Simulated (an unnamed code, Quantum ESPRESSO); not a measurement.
# Ballistic transmission: C2 chain between two Pt chains, part 2 of 4

Wanted: the transmission near the Fermi level and the conductance of this junction: C2 chain between two Pt chains.

Quantum ESPRESSO 7.5; plane-wave DFT, PBE, GBRV ultrasoft pseudopotentials; cross-check by the unnamed code with PAW datasets.

So far. Step 2 (Ground state): The run needed 22 iterations to bring the estimated error under 1e-07 Ry; the largest force on any atom, held or free, is 4.80 eV/Å.

## (3) Transmission with pwcond.x

Level of this step: transmission by pwcond, lead and junction from one cell; plane-wave DFT, PBE, GBRV ultrasoft pseudopotentials (Quantum ESPRESSO).

prefixt takes both regions from one run: the lead from 0 to bdl, the scattering region from bdl to bds (units of alat). ikind = 1 puts the same lead on both sides. The program's T_tot counts both spins in a run without spin; the tables below give T per spin.

cond.in reads:

```
&inputcond
  outdir = './out'
  prefixt = 'scf'
  tran_file = 'cond.dat'
  bdl = 0.6400000000
  bds = 4.8081866667
  ikind = 1
  ewind = 4.0
  epsproj = 1e-05
  nz1 = 7
  energy0 = 2.0
  denergy = -0.1
/
1
  0.00000000 0.00000000 1.00000000
41
```

The run is started by

```
> OMP_NUM_THREADS=1 mpirun -n 4 pwcond.x -in cond.in > cond.out
```

Output:

```text
[banner, memory and clock lines left out]
Program PWCOND v.7.5 starts

          URL

     ./out/scf.save/

     IMPORTANT: XC functional enforced from input :
     Exchange-correlation= PBE
                           (   1   4   3   4   0   0   0)
     Any further DFT definition will be discarded
     Please, verify this is what you really want

     negative rho (up, down):  2.513E+00 0.000E+00
     Reading collected, re-writing distributed wavefunctions

===== INPUT FILE containing all the regions =====

     GEOMETRY:

     lattice parameter (alat)  =      14.1729  a.u.
     the volume                =   13688.6844 (a.u.)^3
     the cross section         =     200.8724 (a.u.)^2
     l of the unit cell        =       4.8082 (alat)
     number of atoms/cell      =           16
     number of atomic types    =            2

     crystal axes: (cart. coord. in units of alat)
               a(1) = (  1.0000  0.0000  0.0000 )
               a(2) = (  0.0000  1.0000  0.0000 )
               a(3) = (  0.0000  0.0000  4.8082 )

   Cartesian axes

     site n.     atom                  positions (alat units)
          1        Pt     tau(  1)=(  0.5000  0.5000  4.8082  )
          2        Pt     tau(  2)=(  0.5000  0.5000  0.3200  )
          3        Pt     tau(  3)=(  0.5000  0.5000  0.6400  )
          4        Pt     tau(  4)=(  0.5000  0.5000  0.9600  )
          5        Pt     tau(  5)=(  0.5000  0.5000  1.2800  )
          6        Pt     tau(  6)=(  0.5000  0.5000  1.6000  )
          7        Pt     tau(  7)=(  0.5000  0.5000  1.9200  )
          8        C      tau(  8)=(  0.5000  0.5000  2.1621  )
          9        C      tau(  9)=(  0.5000  0.5000  2.3261  )
         10        Pt     tau( 10)=(  0.5000  0.5000  2.5682  )
         11        Pt     tau( 11)=(  0.5000  0.5000  2.8882  )
         12        Pt     tau( 12)=(  0.5000  0.5000  3.2082  )
         13        Pt     tau( 13)=(  0.5000  0.5000  3.5282  )
         14        Pt     tau( 14)=(  0.5000  0.5000  3.8482  )
         15        Pt     tau( 15)=(  0.5000  0.5000  4.1682  )
         16        Pt     tau( 16)=(  0.5000  0.5000  4.4882  )

     nr1s                      =           54
     nr2s                      =           54
     nr3s                      =          256
     nr1sx                     =           54
     nr2sx                     =           54
     nr3sx                     =          256
     nr1                       =           60
     nr2                       =           60
     nr3                       =          288
     nr1x                      =           60
     nr2x                      =           60
     nr3x                      =          288

 _______________________________
  Radii of nonlocal spheres:

     type       ibeta     ang. mom.          radius (alat units)
       Pt         1         0                    0.1753
       Pt         2         0                    0.1753
       Pt         3         1                    0.1753
       Pt         4         1                    0.1753
       Pt         5         2                    0.1753
       Pt         6         2                    0.1753
       C          1         0                    0.0930
       C          2         0                    0.0930
       C          3         1                    0.0930
       C          4         1                    0.0930
----- General information -----

--- T calc. with identical leads (ikind=1) ---

     nrx                       =           54
     nry                       =           54
     nz1                       =            7

     energy0               =         2.0E+00
     denergy               =        -1.0E-01
     nenergy               =         41
     ecut2d                =         3.4E+01
     ewind                 =         4.0E+00
     epsproj               =         1.0E-05

     number of k_|| points=    1
                       cryst. coord.
        k(    1) = (   0.0000000   0.0000000), wk =   1.0000000
----- Information about left/right lead -----

     nocros                   =           18
     noins                    =           18
     norb                     =           54
     norbf                    =          250
     nrz                      =           34

      iorb      type   ibeta   ang. mom.   m       position (alat)
        1        1       1        0        1   taunew(   1)=(  0.5000  0.5000  0.0000)
        2        1       2        0        1   taunew(   2)=(  0.5000  0.5000  0.0000)
        3        1       3        1        1   taunew(   3)=(  0.5000  0.5000  0.0000)
        4        1       3        1        2   taunew(   4)=(  0.5000  0.5000  0.0000)
        5        1       3        1        3   taunew(   5)=(  0.5000  0.5000  0.0000)
        6        1       4        1        1   taunew(   6)=(  0.5000  0.5000  0.0000)
        7        1       4        1        2   taunew(   7)=(  0.5000  0.5000  0.0000)
        8        1       4        1        3   taunew(   8)=(  0.5000  0.5000  0.0000)
        9        1       5        2        1   taunew(   9)=(  0.5000  0.5000  0.0000)
       10        1       5        2        2   taunew(  10)=(  0.5000  0.5000  0.0000)
       11        1       5        2        3   taunew(  11)=(  0.5000  0.5000  0.0000)
       12        1       5        2        4   taunew(  12)=(  0.5000  0.5000  0.0000)
       13        1       5        2        5   taunew(  13)=(  0.5000  0.5000  0.0000)
       14        1       6        2        1   taunew(  14)=(  0.5000  0.5000  0.0000)
       15        1       6        2        2   taunew(  15)=(  0.5000  0.5000  0.0000)
       16        1       6        2        3   taunew(  16)=(  0.5000  0.5000  0.0000)
       17        1       6        2        4   taunew(  17)=(  0.5000  0.5000  0.0000)
       18        1       6        2        5   taunew(  18)=(  0.5000  0.5000  0.0000)
       19        1       1        0        1   taunew(  19)=(  0.5000  0.5000  0.3200)
       20        1       2        0        1   taunew(  20)=(  0.5000  0.5000  0.3200)
       21        1       3        1        1   taunew(  21)=(  0.5000  0.5000  0.3200)
       22        1       3        1        2   taunew(  22)=(  0.5000  0.5000  0.3200)
       23        1       3        1        3   taunew(  23)=(  0.5000  0.5000  0.3200)
       24        1       4        1        1   taunew(  24)=(  0.5000  0.5000  0.3200)
       25        1       4        1        2   taunew(  25)=(  0.5000  0.5000  0.3200)
       26        1       4        1        3   taunew(  26)=(  0.5000  0.5000  0.3200)
       27        1       5        2        1   taunew(  27)=(  0.5000  0.5000  0.3200)
[...]
238        1       4        1        1   taunew( 238)=(  0.5000  0.5000  4.1682)
      239        1       4        1        2   taunew( 239)=(  0.5000  0.5000  4.1682)
      240        1       4        1        3   taunew( 240)=(  0.5000  0.5000  4.1682)
      241        1       5        2        1   taunew( 241)=(  0.5000  0.5000  4.1682)
      242        1       5        2        2   taunew( 242)=(  0.5000  0.5000  4.1682)
      243        1       5        2        3   taunew( 243)=(  0.5000  0.5000  4.1682)
      244        1       5        2        4   taunew( 244)=(  0.5000  0.5000  4.1682)
      245        1       5        2        5   taunew( 245)=(  0.5000  0.5000  4.1682)
      246        1       6        2        1   taunew( 246)=(  0.5000  0.5000  4.1682)
      247        1       6        2        2   taunew( 247)=(  0.5000  0.5000  4.1682)
      248        1       6        2        3   taunew( 248)=(  0.5000  0.5000  4.1682)
      249        1       6        2        4   taunew( 249)=(  0.5000  0.5000  4.1682)
      250        1       6        2        5   taunew( 250)=(  0.5000  0.5000  4.1682)
 ngper, shell number =          545          70
 ngper, n2d =          545         149
---  E-Ef =    2.0000000  k =    0.0000000   0.0000000
---  ie =          1  ik =          1
 Nchannels of the left tip =            1
 Right moving states:
   k1(2pi/a)   k2(2pi/a)   E-Ef (eV)
  -0.2470386  -0.0000080   2.0000000
 Left moving states:
   k1(2pi/a)   k2(2pi/a)   E-Ef (eV)
   0.2470386  -0.0000080   2.0000000

 to transmit
 Band j to band i transmissions and reflections:
    j         i     |T_ij|^2    |R_ij|^2

    1 -->     1     0.04873     0.95127
   Total T_j, R_j =    0.04873  0.95127

E-Ef(ev), T(x2 spins) =    2.0000000   0.0974585
---  E-Ef =    1.9000000  k =    0.0000000   0.0000000
---  ie =          2  ik =          1
 Nchannels of the left tip =            1
 Right moving states:
   k1(2pi/a)   k2(2pi/a)   E-Ef (eV)
  -0.2535286  -0.0000077   1.9000000
 Left moving states:
   k1(2pi/a)   k2(2pi/a)   E-Ef (eV)
   0.2535286  -0.0000077   1.9000000

 to transmit
 Band j to band i transmissions and reflections:
    j         i     |T_ij|^2    |R_ij|^2

    1 -->     1     0.05010     0.94990
   Total T_j, R_j =    0.05010  0.94990

E-Ef(ev), T(x2 spins) =    1.9000000   0.1002075
---  E-Ef =    1.8000000  k =    0.0000000   0.0000000
---  ie =          3  ik =          1
 Nchannels of the left tip =            1
 Right moving states:
   k1(2pi/a)   k2(2pi/a)   E-Ef (eV)
  -0.2600756  -0.0000073   1.8000000
 Left moving states:
   k1(2pi/a)   k2(2pi/a)   E-Ef (eV)
   0.2600756  -0.0000073   1.8000000

 to transmit
 Band j to band i transmissions and reflections:
    j         i     |T_ij|^2    |R_ij|^2

    1 -->     1     0.05159     0.94841
   Total T_j, R_j =    0.05159  0.94841

E-Ef(ev), T(x2 spins) =    1.8000000   0.1031740
[... further energies and points left out ...]
---  E-Ef =   -1.8000000  k =    0.0000000   0.0000000
---  ie =         39  ik =          1
 Nchannels of the left tip =            3
 Right moving states:
   k1(2pi/a)   k2(2pi/a)   E-Ef (eV)
  -0.4275609  -0.0000264  -1.8000000
  -0.4572831  -0.0000042  -1.8000000
  -0.4572831  -0.0000042  -1.8000000
 Left moving states:
   k1(2pi/a)   k2(2pi/a)   E-Ef (eV)
   0.4275609  -0.0000264  -1.8000000
   0.4572831  -0.0000042  -1.8000000
   0.4572831  -0.0000042  -1.8000000

 to transmit
 Band j to band i transmissions and reflections:
    j         i     |T_ij|^2    |R_ij|^2

    1 -->     1     0.10460     0.89540
    1 -->     2     0.00000     0.00000
    1 -->     3     0.00000     0.00000
   Total T_j, R_j =    0.10460  0.89540

    2 -->     1     0.00000     0.00000
    2 -->     2     0.88841     0.00000
    2 -->     3     0.00000     0.11159
   Total T_j, R_j =    0.88841  0.11159

    3 -->     1     0.00000     0.00000
    3 -->     2     0.00000     0.11159
    3 -->     3     0.88841     0.00000
   Total T_j, R_j =    0.88841  0.11159

E-Ef(ev), T(x2 spins) =   -1.8000000   3.7628288
---  E-Ef =   -1.9000000  k =    0.0000000   0.0000000
---  ie =         40  ik =          1
 Nchannels of the left tip =            3
 Right moving states:
   k1(2pi/a)   k2(2pi/a)   E-Ef (eV)
  -0.4354540  -0.0000261  -1.9000000
  -0.4723847  -0.0000041  -1.9000000
  -0.4723847  -0.0000041  -1.9000000
 Left moving states:
   k1(2pi/a)   k2(2pi/a)   E-Ef (eV)
   0.4354540  -0.0000261  -1.9000000
   0.4723847  -0.0000041  -1.9000000
   0.4723847  -0.0000041  -1.9000000

 to transmit
 Band j to band i transmissions and reflections:
    j         i     |T_ij|^2    |R_ij|^2

    1 -->     1     0.09959     0.90041
    1 -->     2     0.00000     0.00000
    1 -->     3     0.00000     0.00000
   Total T_j, R_j =    0.09959  0.90041

    2 -->     1     0.00000     0.00000
    2 -->     2     0.88775     0.00000
    2 -->     3     0.00000     0.11225
   Total T_j, R_j =    0.88775  0.11225

    3 -->     1     0.00000     0.00000
    3 -->     2     0.00000     0.11225
    3 -->     3     0.88775     0.00000
   Total T_j, R_j =    0.88775  0.11225

E-Ef(ev), T(x2 spins) =   -1.9000000   3.7501858
---  E-Ef =   -2.0000000  k =    0.0000000   0.0000000
---  ie =         41  ik =          1
 Nchannels of the left tip =            3
 Right moving states:
   k1(2pi/a)   k2(2pi/a)   E-Ef (eV)
  -0.4432533  -0.0000259  -2.0000000
  -0.4878142  -0.0000041  -2.0000000
  -0.4878142  -0.0000041  -2.0000000
 Left moving states:
   k1(2pi/a)   k2(2pi/a)   E-Ef (eV)
   0.4432533  -0.0000259  -2.0000000
   0.4878142  -0.0000041  -2.0000000
   0.4878142  -0.0000041  -2.0000000

 to transmit
 Band j to band i transmissions and reflections:
    j         i     |T_ij|^2    |R_ij|^2

    1 -->     1     0.09561     0.90439
    1 -->     2     0.00000     0.00000
    1 -->     3     0.00000     0.00000
   Total T_j, R_j =    0.09561  0.90439

    2 -->     1     0.00000     0.00000
    2 -->     2     0.89879     0.00000
    2 -->     3     0.00000     0.10121
   Total T_j, R_j =    0.89879  0.10121

    3 -->     1     0.00000     0.00000
    3 -->     2     0.00000     0.10121
    3 -->     3     0.89879     0.00000
   Total T_j, R_j =    0.89879  0.10121

E-Ef(ev), T(x2 spins) =   -2.0000000   3.7863834
   T_tot     2.00000      0.97459E-01
   T_tot     1.90000      0.10021E+00
   T_tot     1.80000      0.10317E+00
   T_tot     1.70000      0.10640E+00
   T_tot     1.60000      0.10994E+00
   T_tot     1.50000      0.11389E+00
   T_tot     1.40000      0.11836E+00
   T_tot     1.30000      0.12352E+00
   T_tot     1.20000      0.12963E+00
   T_tot     1.10000      0.13709E+00
   T_tot     1.00000      0.14648E+00
   T_tot     0.90000      0.15873E+00
   T_tot     0.80000      0.17534E+00
   T_tot     0.70000      0.41765E+01
   T_tot     0.60000      0.41936E+01
   T_tot     0.50000      0.42280E+01
   T_tot     0.40000      0.43377E+01
   T_tot     0.30000      0.46237E+01
   T_tot     0.20000      0.45496E+01
   T_tot     0.10000      0.45972E+01
   T_tot    -0.00000      0.46401E+01
   T_tot    -0.10000      0.46258E+01
   T_tot    -0.20000      0.45015E+01
   T_tot    -0.30000      0.43417E+01
   T_tot    -0.40000      0.42218E+01
   T_tot    -0.50000      0.38373E+01
   T_tot    -0.60000      0.41047E+01
   T_tot    -0.70000      0.41246E+01
   T_tot    -0.80000      0.41654E+01
   T_tot    -0.90000      0.42055E+01
   T_tot    -1.00000      0.42058E+01
   T_tot    -1.10000      0.41806E+01
   T_tot    -1.20000      0.41495E+01
   T_tot    -1.30000      0.41200E+01
   T_tot    -1.40000      0.40919E+01
   T_tot    -1.50000      0.39805E+01
   T_tot    -1.60000      0.38918E+01
   T_tot    -1.70000      0.38125E+01
   T_tot    -1.80000      0.37628E+01
   T_tot    -1.90000      0.37502E+01
   T_tot    -2.00000      0.37864E+01

Note: The following floating-point exceptions are signalling: IEEE_UNDERFLOW_FLAG
Note: The following floating-point exceptions are signalling: IEEE_UNDERFLOW_FLAG
Note: The following floating-point exceptions are signalling: IEEE_UNDERFLOW_FLAG
Note: The following floating-point exceptions are signalling: IEEE_UNDERFLOW_FLAG
```

Read from the output:

```
lead channels at the Fermi level, one spin : 4
transmission at the Fermi level, one spin  : 2.320
conductance                                : 2.320 G₀
```

Per spin. The open channels by energy, zero at the Fermi level:

| energy (eV) | open channels |
| --- | --- |
| -2.00 | 3 |
| -1.90 | 3 |
| -1.70 | 3 |
| -1.60 | 4 |
| -1.40 | 6 |
| -1.30 | 6 |
| -1.20 | 6 |
| -1.00 | 6 |
| -0.90 | 6 |
| -0.80 | 6 |
| -0.60 | 6 |
| -0.50 | 5 |
| -0.30 | 4 |
| -0.20 | 4 |
| -0.10 | 4 |
| 0.00 | 4 |
| 0.10 | 4 |
| 0.20 | 4 |
| 0.30 | 3 |
| 0.50 | 3 |
| 0.60 | 3 |
| 0.80 | 1 |
| 0.90 | 1 |
| 1.00 | 1 |
| 1.20 | 1 |
| 1.30 | 1 |
| 1.40 | 1 |
| 1.60 | 1 |
| 1.70 | 1 |
| 1.90 | 1 |
| 2.00 | 1 |

Per spin. The transmission by energy, zero at the Fermi level:

| energy (eV) | transmission |
| --- | --- |
| -2.00 | 1.89 |
| -1.80 | 1.88 |
| -1.60 | 1.95 |
| -1.40 | 2.05 |
| -1.20 | 2.07 |
| -1.00 | 2.10 |
| -0.90 | 2.10 |
| -0.70 | 2.06 |
| -0.50 | 1.92 |
| -0.30 | 2.17 |
| -0.10 | 2.31 |
| 0.00 | 2.32 |
| 0.10 | 2.30 |
| 0.30 | 2.31 |
| 0.50 | 2.11 |
| 0.70 | 2.09 |
| 0.90 | 0.0794 |
| 1.00 | 0.0732 |
| 1.20 | 0.0648 |
| 1.40 | 0.0592 |
| 1.60 | 0.0550 |
| 1.80 | 0.0516 |
| 2.00 | 0.0487 |

The run is unpolarised; a magnetic state was not tried, may lie lower and would change T.

At no point does T exceed the number of channels.

(Part 2 of 4 ends here.)

[Logs are printed without paths, hosts, clocks, repeated set-up lines and the standing remarks that a program may print on its own settings, such as how far it seeks lower states.]

[Hosts, paths, dates, database ids (printed as entryN), source tags and the programs' standing remarks are cut or masked in the printed files.]

[Maps of the electrostatic potential energy from the unnamed code leave out the sawtooth potential of an applied field or a dipole correction, so their vacuum need not be flat; planar profiles and work functions include it.]
